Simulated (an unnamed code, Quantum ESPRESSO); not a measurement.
Computed results, one entry a study.

**Evanescent states of BN, zinc blende type, lattice constant set to 3.646 Å**

Symmetry: F-43m, No. 216, cubic system. Conventional cell: a = 3.646 Å, b = 3.646 Å, c = 3.646 Å, α = 90.00°, β = 90.00°, γ = 90.00°. Nearest to B lie 4 N at 1.58 Å. Nearest to N lie 4 B at 1.58 Å. Farther neighbours and most contacts between anions are not listed.

```xyz
4
Lattice="2.5781 0.0000 0.0000 0.0000 2.5781 0.0000 0.0000 0.0000 3.6460" Properties=species:S:1:pos:R:3 pbc="T T T"
B     0.0000    0.0000    0.0000
N     1.2891    0.0000    0.9115
B     1.2891    1.2891    1.8230
N     0.0000    1.2891    2.7345
```

```yaml
method: plane-wave DFT, LDA, GBRV ultrasoft pseudopotentials (and 2 further levels or steps)
program: Quantum ESPRESSO 7.5 and the unnamed code
settings_of_one_run: cutoff 40 Ry, fixed occupations, nbnd 12, SCF threshold 1.00e-9 Ry, gbrv-lda-1.5 potentials, 8×8×6 k-mesh, mpi ranks 2, pools 2, omp threads 1
notes: A semilocal gap is too small, often by a third to a half and by more in narrow-gap crystals, so real barriers decay faster.
gap_on_the_scf_mesh: 4.32 eV
smallest_kappa_at_mid_gap_among_the_four_k_points_at_1_over_2_1_over_2: 0.374 Å⁻¹
peak_of_the_smallest_kappa_in_the_stop_band_at_the_zone_centre: 0.486 Å⁻¹
peak_of_the_smallest_kappa_in_the_stop_band_at_1_over_4_0: 0.582 Å⁻¹
energy_of_the_peak_at_the_zone_centre_over_the_highest_filled_level: 3.12 eV
peak_at_the_zone_centre_by_dft: 0.487 Å⁻¹
```

With a gap of 4.32 eV on the mesh, the smallest κ at mid-gap among the four k points, at (1/2, 1/2) is 0.374 Å⁻¹ (LDA, GBRV ultrasoft). For a barrier with the Fermi level at mid-gap the slowest state found, at (1/2, 1/2), loses a factor of ten in probability every 3.1 Å or so.

Measured cost of this study's runs, whether or not they are used above (LDA, BN, 4 atoms), on shared hosts:

| program | run | k-mesh | cutoff | hardware | wall time |
| --- | --- | --- | --- | --- | --- |
| unnamed code | SCF and transmission | 8×8×6 | 420 eV | 2 threads of Intel Xeon Platinum 8259CL at 2.50GHz (Skylake/Cascade Lake) | 2.9 s |

Each time is that of one step. Some steps read the files of earlier runs, which need not all be listed here.

[Logs are printed without paths, hosts, clocks, repeated set-up lines and the standing remarks that a program may print on its own settings, such as how far it seeks lower states.]

[Hosts, paths, dates, database ids (printed as entryN), source tags and the programs' standing remarks are cut or masked in the printed files.]

[Maps of the electrostatic potential energy from the unnamed code leave out the sawtooth potential of an applied field or a dipole correction, so their vacuum need not be flat; planar profiles and work functions include it.]
